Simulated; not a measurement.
# Li on Ni(111): change of the work function, part 2 of 6

Wanted: Δφ(θ) for Li/Ni(111), starting from the top site.

Plane-wave DFT, LDA, built-in PAW (the session's first sound run).

So far, work function, upper face (eV): step 2 (the clean slab) 5.43.

## 3. The covered slab, k-mesh 7×7×1, coverage 0.25 ML

System of this step: Li/Ni(111). The cell holds 17 atoms: 16 Ni and 1 Li. Its edges and angles: a = 4.978 Å, b = 4.978 Å, c = 26.521 Å, α = 90.0°, β = 90.0°, γ = 60.0°. Vacuum lies along c.

The clean slab as it ended is repeated in the plane and the adsorbate is set on one face; the cell's size fixes the coverage, and the k-mesh shrinks with it to keep the sampling density about even. Adsorbate and upper layers relax, since the dipole depends on the height.

input.yaml

```yaml
crystal:
  lattice:
    - [4.9780317395, 0.0, 0.0]
    - [2.4890158698, 4.3111019473, 0.0]
    - [0.0, 0.0, 26.5205661437]
  atoms:
    - { symbol: Ni, position: [0.0, 0.0, 0.3393592713], spin: 0.65 }
    - { symbol: Ni, position: [0.1666666667, 0.1666666667, 0.4159893453], spin: 0.66 }
    - { symbol: Ni, position: [0.3333333333, 0.3333333333, 0.4887317574], spin: 0.66 }
    - { symbol: Ni, position: [0.0, 0.0, 0.560869103], spin: 0.66 }
    - { symbol: Ni, position: [0.0, 0.5, 0.3393592713], spin: 0.65 }
    - { symbol: Ni, position: [0.1666666667, 0.6666666667, 0.4159893453], spin: 0.66 }
    - { symbol: Ni, position: [0.3333333333, 0.8333333333, 0.4887317574], spin: 0.66 }
    - { symbol: Ni, position: [0.0, 0.5, 0.560869103], spin: 0.66 }
    - { symbol: Ni, position: [0.5, 0.0, 0.3393592713], spin: 0.65 }
    - { symbol: Ni, position: [0.6666666667, 0.1666666667, 0.4159893453], spin: 0.66 }
    - { symbol: Ni, position: [0.8333333333, 0.3333333333, 0.4887317574], spin: 0.66 }
    - { symbol: Ni, position: [0.5, 0.0, 0.560869103], spin: 0.66 }
    - { symbol: Ni, position: [0.5, 0.5, 0.3393592713], spin: 0.65 }
    - { symbol: Ni, position: [0.6666666667, 0.6666666667, 0.4159893453], spin: 0.66 }
    - { symbol: Ni, position: [0.8333333333, 0.8333333333, 0.4887317574], spin: 0.66 }
    - { symbol: Ni, position: [0.5, 0.5, 0.560869103], spin: 0.66 }
    - { symbol: Li, position: [0.0, 0.0, 0.6606407287] }
magnetization:
  spin_polarized: true
kpoints:
  mp_grid: { grid: [7, 7, 1] }
hamiltonian:
  xc: lda
scf:
  occupations: { method: fermi_dirac, width: 0.1 }
  convergence: { dr2_threshold: 1.0e-08 }
efield:
  axis: 3
  dipole_correction: true
  ramp_position: 0.97
  ramp_width: 0.06
relax:
  f_tol: 0.02
  max_steps: 60
  constraints: [{ sites: [0, 1, 4, 5, 8, 9, 12, 13] }]
output:
  bader: true
  dos: { projected: true, e_range: [-8, 4] }
  write_potential: true
  write_density: true
  volumetric_format: npy
  elf: true
```

Run with:

```console
$ dft run input.yaml --threads 4 --pin off --max-ram 12288MiB --backend cpu --events-out ev --progress --plain --runs-dir out
```

Numbers of over 12 decimals in the logs are rounded to 6 here.

The program printed:

```text
[...]
Crystal: 17 atoms, lattice volume = 569.153 Å³
Basis set: ecut = 420 eV, 11159 PW (Γ)
Bands: 181, of which v1, the nominal top of the filled ones, is band 146 counted from 1 (145 counted from 0)
Symmetry: 6 space group operations
k-points: 8 of 49 (time reversal used)
[...]
Starting moments: Σ|m| = 10.52 μB on 16 of 17 sites
[...]
SCF iter   1: F=—  HF=-92555.773291 eV  |F-HF|=—  |Δ(HF+E_count)|=         —  Δρ=3.29e-2 (↑1.21e-2 ↓3.29e-2)  dr2=2.14e1  dr2_m=8.07e-1  M=11.029 μB ∫|m|=11.558 μB  β_m=1.00  ethr=3.10e-3  p=-0.000 e·Å  D=-2.58e-7 V/Å  ΔV_dip=0.00 eV  dr2_dipole=1.41e0  V_vac-E_F(+/−)=7.48/7.48 eV  ⟨swp⟩=9.2  Hψ=14363  notcnv=0  defer=194
[...]
SCF iter  24: F=-92569.317488 eV  HF=-92569.317488 eV  |F-HF|=6.26e-10  |Δ(HF+E_count)|=  1.02e-10  Δρ=1.64e-7 (↑4.88e-8 ↓1.64e-7)  dr2=3.17e-10  dr2_m=2.16e-11  M=9.751 μB ∫|m|=10.854 μB  ethr=1.00e-12  p=0.385 e·Å  D=1.22e-1 V/Å  ΔV_dip=-3.24 eV  dr2_dipole=1.62e-13  V_vac-E_F(+/−)=2.21/5.46 eV  ⟨swp⟩=5.0  Hψ=13033  notcnv=0
SCF 1 converged in 24 iterations: F = -92569.317488 eV  dr2 = 3.17e-10
[...]
relax step   1: F+E_penalty+E_count = -92569.31748841 eV  Δ(F+E_penalty+E_count) = +0.000e0 eV  max|allowed force component| = 1.093e0 eV/Å  Δτ_max = 0.0000 Å  (24 SCF iters, accepted)
[...]
SCF iter  13: F=-92569.536298 eV  HF=-92569.536298 eV  |F-HF|=4.35e-9  |Δ(HF+E_count)|=   5.91e-9  Δρ=7.88e-7 (↑2.85e-7 ↓7.88e-7)  dr2=6.58e-9  dr2_m=4.61e-10  M=9.671 μB ∫|m|=10.782 μB  ethr=2.95e-12  p=0.406 e·Å  D=1.29e-1 V/Å  ΔV_dip=-3.42 eV  dr2_dipole=5.89e-11  V_vac-E_F(+/−)=2.03/5.45 eV  ⟨swp⟩=11.2  Hψ=20045  notcnv=0
SCF 2 converged in 13 iterations: F = -92569.536298 eV  dr2 = 6.58e-9
[...]
relax step   2: F+E_penalty+E_count = -92569.53629821 eV  Δ(F+E_penalty+E_count) = -2.188e-1 eV  max|allowed force component| = 9.311e-1 eV/Å  Δτ_max = 0.1964 Å  (13 SCF iters, accepted)
SCF iter   1: F=—  HF=-92569.713805 eV  |F-HF|=—  |Δ(HF+E_count)|=         —  Δρ=2.81e-3 (↑1.39e-3 ↓2.81e-3)  dr2=1.92e-1  dr2_m=1.50e-2  M=9.602 μB ∫|m|=10.720 μB  β_m=1.00  ethr=4.23e-4  p=0.406 e·Å  D=1.29e-1 V/Å  ΔV_dip=-3.42 eV  dr2_dipole=3.28e-2  V_vac-E_F(+/−)=2.05/5.47 eV  ⟨swp⟩=4.0  Hψ=6221  notcnv=0  defer=235
[...]
SCF iter  14: F=-92569.703623 eV  HF=-92569.703623 eV  |F-HF|=1.08e-9  |Δ(HF+E_count)|=  3.20e-10  Δρ=2.73e-7 (↑1.37e-7 ↓2.73e-7)  dr2=1.45e-9  dr2_m=5.04e-11  M=9.586 μB ∫|m|=10.710 μB  ethr=1.00e-12  p=0.413 e·Å  D=1.31e-1 V/Å  ΔV_dip=-3.48 eV  dr2_dipole=6.51e-11  V_vac-E_F(+/−)=1.97/5.45 eV  ⟨swp⟩=11.0  Hψ=19131  notcnv=0
SCF 3 converged in 14 iterations: F = -92569.703623 eV  dr2 = 1.45e-9
relax step   3: F+E_penalty+E_count = -92569.70362286 eV  Δ(F+E_penalty+E_count) = -1.673e-1 eV  max|allowed force component| = 5.184e-1 eV/Å  Δτ_max = 0.1967 Å  (14 SCF iters, accepted)
[...]
relax step   4: F+E_penalty+E_count = -92569.77463703 eV  Δ(F+E_penalty+E_count) = -7.101e-2 eV  max|allowed force component| = 1.532e-1 eV/Å  Δτ_max = 0.1953 Å  (14 SCF iters, accepted)
[...]
relax step   5: F+E_penalty+E_count = -92569.77773823 eV  Δ(F+E_penalty+E_count) = -3.101e-3 eV  max|allowed force component| = 2.772e-2 eV/Å  Δτ_max = 0.0257 Å  (13 SCF iters, accepted)
SCF iter   1: F=—  HF=-92569.778281 eV  |F-HF|=—  |Δ(HF+E_count)|=         —  Δρ=1.37e-4 (↑9.00e-5 ↓1.37e-4)  dr2=2.55e-4  dr2_m=2.15e-5  M=9.493 μB ∫|m|=10.615 μB  β_m=1.00  ethr=5.49e-7  p=0.389 e·Å  D=1.24e-1 V/Å  ΔV_dip=-3.28 eV  dr2_dipole=2.48e-5  V_vac-E_F(+/−)=2.17/5.45 eV  ⟨swp⟩=3.1  Hψ=6578  notcnv=0  defer=198
[...]
SCF iter  11: F=-92569.777970 eV  HF=-92569.777970 eV  |F-HF|=7.71e-9  |Δ(HF+E_count)|=  4.95e-10  Δρ=5.91e-7 (↑1.45e-7 ↓5.91e-7)  dr2=6.81e-9  dr2_m=2.87e-10  M=9.494 μB ∫|m|=10.616 μB  ethr=1.00e-12  p=0.389 e·Å  D=1.24e-1 V/Å  ΔV_dip=-3.28 eV  dr2_dipole=1.47e-9  V_vac-E_F(+/−)=2.17/5.45 eV  ⟨swp⟩=9.1  Hψ=17173  notcnv=0
SCF 6 converged in 11 iterations: F = -92569.777970 eV  dr2 = 6.81e-9
relax step   6: F+E_penalty+E_count = -92569.77797001 eV  Δ(F+E_penalty+E_count) = -2.318e-4 eV  max|allowed force component| = 2.919e-3 eV/Å  Δτ_max = 0.0038 Å  (11 SCF iters, accepted)
NSCF: frozen V_eff on 8 k-points
[...]
SCF converged after 11 iterations
Magnetization: 9.4936 μB (150.2468 up, 140.7532 down)
Absolute magnetization: 10.6265 μB (∫|ρ↑−ρ↓|, with the PAW one-centre terms)
[...]
Per-site moments (μB) at R_I (Å): [(0.656499, 1.026719), (0.664549, 0.992991), (0.649378, 0.996542), (0.463699, 0.884887), (0.651394, 1.026719), (0.664549, 0.992991), (0.628369, 0.958840), (0.579522, 0.996542), (0.651394, 1.026719), (0.664549, 0.992991), (0.628369, 0.958840), (0.579522, 0.996542), (0.651394, 1.026719), (0.657379, 0.984546), (0.628369, 0.958840), (0.579522, 0.996542), (-0.00589903, 0.884887)]
Free energy (F): -92569.777970 eV
[...]
Internal energy: -92568.823256 eV  (E = F + TS)
E sigma→0 (E₀):  -92569.300613 eV
Entropy (-TS):   -0.954714 eV (-56.160 meV/atom)
Fermi energy:    3.012898 eV
Dipole field:    D = 0.123656 V/Å  (p = 0.388941 e·Å, saw-weighted, corrected)
Work function:   Φ+ = 2.1690 eV   Φ− = 5.4485 eV
[...]
--- Forces (eV/Å), atoms counted from 1 ---
  atom   1  Ni     0.00000000    -0.00000000     0.68047649
  atom   2  Ni     0.03198991     0.01846938    -0.60680617
  atom   3  Ni    -0.00000000    -0.00000000     0.00243733
  atom   4  Ni    -0.00000000     0.00000000    -0.00291857
  atom   5  Ni     0.00205451    -0.00118617     0.67130358
  atom   6  Ni    -0.00000000    -0.03693877    -0.60680617
  atom   7  Ni    -0.00019194     0.00011082     0.00022454
  atom   8  Ni     0.00040066    -0.00023132    -0.00046070
  atom   9  Ni     0.00000000     0.00237234     0.67130358
  atom  10  Ni    -0.03198991     0.01846938    -0.60680617
  atom  11  Ni    -0.00000000    -0.00022163     0.00022454
  atom  12  Ni     0.00000000     0.00046264    -0.00046070
  atom  13  Ni    -0.00205451    -0.00118617     0.67130358
  atom  14  Ni    -0.00000000    -0.00000000    -0.87421234
  atom  15  Ni     0.00019194     0.00011082     0.00022454
  atom  16  Ni    -0.00040066    -0.00023132    -0.00046070
  atom  17  Li    -0.00000000     0.00000000     0.00164217
  max |Σ_I F_I| component: 2.09e-4 eV/Å
--- Band table (eV; the first three rows and the last of 16) ---
  k-point 0 ↑: bands = [... 142 lower, 2.5540, 2.6890, 2.6890, 2.6940, 2.7061, 2.7061, 2.7132, 3.0283, ... 31 higher]
  k-point 1 ↑: bands = [... 142 lower, 2.5442, 2.5549, 2.6036, 2.6115, 2.6175, 2.6537, 2.6993, 2.8070, ... 31 higher]
  k-point 2 ↑: bands = [... 142 lower, 2.3985, 2.4567, 2.4804, 2.5063, 2.5208, 2.5769, 2.5900, 2.5932, ... 31 higher]
  k-point 7 ↓: bands = [... 142 lower, 3.0272, 3.0556, 3.0792, 3.0894, 3.1146, 3.1179, 3.1583, 3.1659, ... 31 higher]
--- Relaxed structure (6 steps of the walk, 6 accepted, 0 SCFs on fresh bases) ---
  F+E_penalty+E_count = -92569.77797001 eV   max|allowed force component| = 2.919e-3 eV/Å
  atoms:
    - { symbol: Ni, position: [0.0, 0.0, 0.3393592713] }
    - { symbol: Ni, position: [0.166667, 0.166667, 0.4159893453] }
    - { symbol: Ni, position: [0.333333, 0.333333, 0.489948] }
    - { symbol: Ni, position: [-2.0288589728809293e-18, 0, 0.556693] }
    - { symbol: Ni, position: [0.0, 0.5, 0.3393592713] }
    - { symbol: Ni, position: [0.166667, 0.666667, 0.4159893453] }
    - { symbol: Ni, position: [0.338614, 0.830693, 0.488486] }
    - { symbol: Ni, position: [-0.000957913, 0.500479, 0.563058] }
    - { symbol: Ni, position: [0.500000, 0, 0.3393592713] }
    - { symbol: Ni, position: [0.666667, 0.166667, 0.4159893453] }
    - { symbol: Ni, position: [0.830693, 0.338614, 0.488486] }
    - { symbol: Ni, position: [0.500479, -0.000957913, 0.563058] }
    - { symbol: Ni, position: [0.500000, 0.5, 0.3393592713] }
    - { symbol: Ni, position: [0.666667, 0.666667, 0.4159893453] }
    - { symbol: Ni, position: [0.830693, 0.830693, 0.488486] }
    - { symbol: Ni, position: [0.500479, 0.500479, 0.563058] }
    - { symbol: Li, position: [-1.1203115215865768e-17, 0, 0.637580] }
--- Bader charges: 17 sites ---
  site symbol  charge [e]  shift [e]    m [muB]
     0     Ni     -0.0272     0.0001     0.6249
     1     Ni      0.0261     0.0001     0.6352
     2     Ni      0.0321     0.0001     0.6230
     3     Ni     -0.4088     0.0004     0.4208
     4     Ni     -0.0280     0.0001     0.6195
     5     Ni      0.0262     0.0001     0.6352
     6     Ni      0.0198     0.0000     0.6014
     7     Ni     -0.1712     0.0001     0.5457
     8     Ni     -0.0280     0.0001     0.6195
     9     Ni      0.0261     0.0001     0.6352
    10     Ni      0.0198     0.0000     0.6014
    11     Ni     -0.1712     0.0001     0.5457
    12     Ni     -0.0280     0.0001     0.6195
    13     Ni      0.0207     0.0000     0.6282
    14     Ni      0.0198     0.0000     0.6014
    15     Ni     -0.1712     0.0001     0.5457
    16     Li      0.8429     0.0006    -0.0087
  estimated error of the sums over rays = 4.5e-4 e
```

It took 12 min on 4 threads of Arm Neoverse V1, shared host; peak memory 3 GiB; 45 min of CPU time.

Relaxation path:

| step | energy less that of the first step (eV) | largest force component (eV/Å) |
| --- | --- | --- |
| 1 | 0.0000 | 1.0933 |
| 2 | -0.2188 | 0.9311 |
| 3 | -0.3861 | 0.5184 |
| 4 | -0.4571 | 0.1532 |
| 5 | -0.4603 | 0.0277 |
| 6 | -0.4605 | 0.0029 |

Forces are held to the 6 operations that the run works with; a distortion that breaks them can't arise in this run.

The atoms that moved most (Å):

| atom | dx | dy | dz | length |
| --- | --- | --- | --- | --- |
| Li17 | 0.000 | 0.000 | -0.612 | 0.612 |
| Ni4 | 0.000 | 0.000 | -0.111 | 0.111 |
| Ni16 | 0.004 | 0.002 | 0.058 | 0.058 |
| Ni12 | 0.000 | -0.004 | 0.058 | 0.058 |
| Ni8 | -0.004 | 0.002 | 0.058 | 0.058 |
| Ni3 | 0.000 | 0.000 | 0.032 | 0.032 |
| Ni7 | 0.020 | -0.011 | -0.007 | 0.024 |
| Ni11 | 0.000 | 0.023 | -0.007 | 0.024 |

The relaxed structure:

```cif
data_structure
_symmetry_space_group_name_H-M 'P 1'
_symmetry_Int_Tables_number 1
_cell_length_a 4.9780
_cell_length_b 4.9780
_cell_length_c 26.5206
_cell_angle_alpha 90.000
_cell_angle_beta 90.000
_cell_angle_gamma 60.000
_cell_volume 569.15
loop_
_atom_site_label
_atom_site_type_symbol
_atom_site_fract_x
_atom_site_fract_y
_atom_site_fract_z
_atom_site_occupancy
Ni1 Ni 0.00000 0.00000 0.33936 1
Ni2 Ni 0.16667 0.16667 0.41599 1
Ni3 Ni 0.33333 0.33333 0.48995 1
Ni4 Ni 0.00000 0.00000 0.55669 1
Ni5 Ni 0.00000 0.50000 0.33936 1
Ni6 Ni 0.16667 0.66667 0.41599 1
Ni7 Ni 0.33861 0.83069 0.48849 1
Ni8 Ni 0.99904 0.50048 0.56306 1
Ni9 Ni 0.50000 0.00000 0.33936 1
Ni10 Ni 0.66667 0.16667 0.41599 1
Ni11 Ni 0.83069 0.33861 0.48849 1
Ni12 Ni 0.50048 0.99904 0.56306 1
Ni13 Ni 0.50000 0.50000 0.33936 1
Ni14 Ni 0.66667 0.66667 0.41599 1
Ni15 Ni 0.83069 0.83069 0.48849 1
Ni16 Ni 0.50048 0.50048 0.56306 1
Li17 Li 0.00000 0.00000 0.63758 1
```

This step gave:

* energy at zero smearing: -92569.3006 eV
* total moment: 9.494 μB
* work function, upper face: 2.169 eV
* work function, lower face: 5.448 eV
* dipole along the normal: 0.3889 e·Å
* step between the vacuum levels: -3.279 eV

Running mean over 2.032 Å of the planar mean; the ramp of the sawtooth is left out. The electron's electrostatic potential energy less the Fermi level by z:

z (Å), electron's electrostatic potential energy less the Fermi level (eV) and a bar from the least value:
```
      3.5        5.4 ##############################
      4.0        5.4 ##############################
      4.5        5.4 ##############################
      5.0        5.4 ##############################
      5.5        5.4 ##############################
      6.0        5.4 ##############################
      6.5        5.3 ##############################
      7.0        4.8 #############################
      7.5        2.6 #########################
      8.0       -2.9 ###############
      8.5       -8.1 ######
      9.0       -9.8 ###
      9.5      -10.0 ##
     10.0      -10.1 ##
     10.5      -10.1 ##
     11.0      -10.3 ##
     11.5      -10.9 #
     12.0      -11.4 
     12.5      -10.9 #
     13.0      -10.5 ##
     13.5      -11.1 #
     14.0      -11.4 
     14.5      -10.6 #
     15.0       -9.8 ###
     15.5       -7.7 #######
     16.0       -3.0 ###############
     16.5        0.8 ######################
     17.0        1.5 #######################
     17.5        1.4 #######################
     18.0        1.6 #######################
     18.5        1.9 ########################
     19.0        2.1 ########################
     19.5        2.1 ########################
     20.0        2.1 ########################
     20.5        2.2 ########################
     21.0        2.2 ########################
     21.5        2.2 ########################
     22.0        2.2 ########################
     22.5        2.2 ########################
     23.0        2.2 ########################
```

The density of states has structure finer than the step of the table below, so its rows give means over 0.25 eV, whole bins alone (the curve runs from -8 to 1.98 eV). Peaks (eV: height): total -2.200: 55.8, -1.890: 50.9, -1.620: 55.7, -1.560: 92.5, -1.410: 79.9, -1.050: 59.8, -0.540: 68.9; up -2.200: 40.1, -2.080: 32.7, -1.560: 48.7, -1.410: 38.8, -1.140: 40.5, -1.050: 33.3, -0.600: 41.7; down -1.620: 38.4, -1.560: 43.8, -1.410: 41.1, -0.930: 34.3, -0.540: 35.1, 0.000: 35.1, 0.090: 39.8.

Density of states against energy, zero at the Fermi level; means over each step; values in states/eV a cell:

| energy (eV) | total | up | down |
| --- | --- | --- | --- |
| -7.75 | 0.943 | 0.475 | 0.468 |
| -7.50 | 0.942 | 0.475 | 0.467 |
| -7.25 | 1.79 | 0.957 | 0.834 |
| -7.00 | 2.08 | 1.17 | 0.917 |
| -6.75 | 1.81 | 0.884 | 0.930 |
| -6.50 | 2.56 | 1.43 | 1.14 |
| -6.25 | 2.11 | 0.911 | 1.20 |
| -6.00 | 1.06 | 0.605 | 0.455 |
| -5.75 | 3.34 | 1.83 | 1.50 |
| -5.50 | 3.86 | 2.12 | 1.75 |
| -5.25 | 3.39 | 1.57 | 1.82 |
| -5.00 | 6.54 | 4.90 | 1.65 |
| -4.75 | 9.47 | 5.51 | 3.95 |
| -4.50 | 10.1 | 6.75 | 3.39 |
| -4.25 | 14.4 | 7.41 | 6.98 |
| -4.00 | 19.9 | 14.6 | 5.29 |
| -3.75 | 20.4 | 11.1 | 9.29 |
| -3.50 | 25.2 | 12.8 | 12.4 |
| -3.25 | 23.9 | 13.3 | 10.7 |
| -3.00 | 24.3 | 14.3 | 10.0 |
| -2.75 | 27.7 | 15.9 | 11.8 |
| -2.50 | 33.3 | 19.3 | 14.0 |
| -2.25 | 41.5 | 26.5 | 15.0 |
| -2.00 | 43.3 | 25.3 | 18.0 |
| -1.75 | 40.5 | 15.0 | 25.5 |
| -1.50 | 54.3 | 26.4 | 27.9 |
| -1.25 | 36.4 | 20.6 | 15.8 |
| -1.00 | 49.1 | 26.3 | 22.8 |
| -0.75 | 42.2 | 25.5 | 16.7 |
| -0.50 | 56.3 | 30.1 | 26.2 |
| -0.25 | 25.6 | 5.00 | 20.6 |
| 0.00 | 30.2 | 2.39 | 27.8 |
| 0.25 | 23.9 | 2.21 | 21.7 |
| 0.50 | 8.11 | 4.24 | 3.87 |
| 0.75 | 6.28 | 3.25 | 3.03 |
| 1.00 | 7.76 | 2.83 | 4.93 |
| 1.25 | 4.18 | 0.819 | 3.36 |
| 1.50 | 7.01 | 4.84 | 2.17 |
| 1.75 | 6.38 | 3.29 | 3.08 |

Projected DOS per atom over height of the atomic layer and energy from the Fermi level. Layers: Ni4 Ni4 Ni4 Ni4 Li from below.

Values in states/eV, 22 rows by 5 columns, each cell a mean:
```
0.33 0.26 0.27 0.32 0.54
0.22 0.20 0.21 0.23 0.48
0.38 0.33 0.34 0.38 0.43
0.85 0.82 0.79 0.76 0.26
1.89 1.73 1.71 1.76 0.18
3.24 2.67 2.77 3.21 0.12
3.23 2.31 2.08 2.72 0.10
3.36 2.25 2.18 2.83 0.29
2.97 2.19 2.12 3.25 0.25
2.34 2.42 2.30 2.50 0.13
1.55 1.85 1.70 1.67 0.04
1.19 1.68 1.68 1.31 0.01
0.89 1.56 1.68 1.03 0.01
0.59 1.39 1.59 0.76 0.02
0.37 0.79 0.94 0.46 0.03
0.21 0.37 0.42 0.25 0.02
0.21 0.24 0.26 0.24 0.03
0.07 0.15 0.16 0.09 0.01
0.11 0.18 0.17 0.13 0.01
0.09 0.15 0.14 0.10 0.01
0.05 0.12 0.13 0.06 0.01
0.02 0.08 0.10 0.03 0.00
```
Columns: height of the atomic layer (Å) from 9 to 16.9; rows upwards: energy from the Fermi level (eV) from -7.96 to 1.95.

Projected DOS per atom, spin up over height of the atomic layer and energy from the Fermi level. Layers: Ni4 Ni4 Ni4 Ni4 Li from below.

Ten even steps from '0' (0.00 states/eV) to '9' (2.00 states/eV), each cell a mean:
```
00001
00000
00001
00000
00000
77780
96680
75550
84480
77780
45440
34430
24420
14420
12310
01100
00000
00000
00000
00000
00000
00000
```
Columns: height of the atomic layer (Å) from 9 to 16.9; rows upwards: energy from the Fermi level (eV) from -7.96 to 1.95.

Projected DOS per atom, spin down over height of the atomic layer and energy from the Fermi level. Layers: Ni4 Ni4 Ni4 Ni4 Li from below.

Ten even steps from '0' (0.00 states/eV) to '9' (1.92 states/eV), each cell a mean:
```
00001
00001
10010
33320
98880
85680
65450
95580
66680
44440
34340
24420
13420
12310
01110
00000
00000
00000
00000
00000
00000
00000
```
Columns: height of the atomic layer (Å) from 9 to 16.9; rows upwards: energy from the Fermi level (eV) from -7.96 to 1.95.

Site moment by atom:

| atom | site moment (μB) |
| --- | --- |
| Ni1 | 0.656 |
| Ni2 | 0.665 |
| Ni3 | 0.649 |
| Ni4 | 0.464 |
| Ni5 | 0.651 |
| Ni6 | 0.665 |
| Ni7 | 0.628 |
| Ni8 | 0.580 |
| Ni9 | 0.651 |
| Ni10 | 0.665 |
| Ni11 | 0.628 |
| Ni12 | 0.580 |
| Ni13 | 0.651 |
| Ni14 | 0.657 |
| Ni15 | 0.628 |
| Ni16 | 0.580 |
| Li17 | -0.006 |

Spin density in the ca plane at fractional y = 0.000, with atoms of Ni and Li within 0.2 Å of it.

Ten even steps from '0' (0.0 e/Å³) to '9' (2.0 e/Å³), each cell a mean:
```
00153000000000000014100000000000000000000000
00000000000000000000000000000000000000000000
00000000000000000000000000000000000000000000
00000000000000000000000000000000000000000000
00000000000000000000000000000000000000000000
00253000000000000004400000000000000000000000
00395000000000000016610000000000000000000000
00021000000000000001100000000000000000000000
00000000000000000000000000000000000000000000
00000000000000000000000000000000000000000000
00000000000000000000000000000000000000000000
00021000000000000001000000000000000000000000
00395000000000000027200000000000000000000000
```
Columns run along c (16.0 Å, from fractional 0.30 to 0.90 of the cell), rows up along a (5.0 Å). Atoms in or near the plane, at fractional coordinates: Ni at (0.34, 0.00), Ni at (0.56, 0.00), Ni at (0.34, 0.50), Ni at (0.56, 0.50), Li at (0.64, 0.00).

ELF in the ca plane at fractional y = 0.000, with atoms of Ni and Li within 0.2 Å of it. It is the smooth field of the valence electrons, not physical close to the nuclei.

Ten even steps from '0' (0.00 × 1e-1) to '9' (9.88 × 1e-1), each cell a mean:
```
11354222222222222235422059920000000000000000
11222122111221112222223101100000000000000000
22222221221221221222223310000000000000000000
22222221221221221222222332211000000000000000
11222122111221112222221222211100000000000000
11354222222222222234431122211000000000000000
12465222222222222235531122111000000000000000
11233222212222222223321122211000000000000000
11221221121221211222212232211100000000000000
22222221221221221222223321100000000000000000
11221221121221112212223200000000000000000000
11233222212221122233322126500000000000000000
12465222222222232246422169930000000000000000
```
Columns run along c (16.0 Å, from fractional 0.30 to 0.90 of the cell), rows up along a (5.0 Å). Atoms in or near the plane, at fractional coordinates: Ni at (0.34, 0.00), Ni at (0.56, 0.00), Ni at (0.34, 0.50), Ni at (0.56, 0.50), Li at (0.64, 0.00).

(Continued in part 3 of 6.)

[Logs are printed without paths, hosts, clocks, repeated set-up lines and the standing remarks that a program may print on its own settings, such as how far it seeks lower states.]

[Hosts, paths, dates, database ids (printed as entryN), source tags and the programs' standing remarks are cut or masked in the printed files.]

[Maps of the electrostatic potential energy from the program leave out the sawtooth potential of an applied field or a dipole correction, so their vacuum need not be flat; planar profiles and work functions include it.]
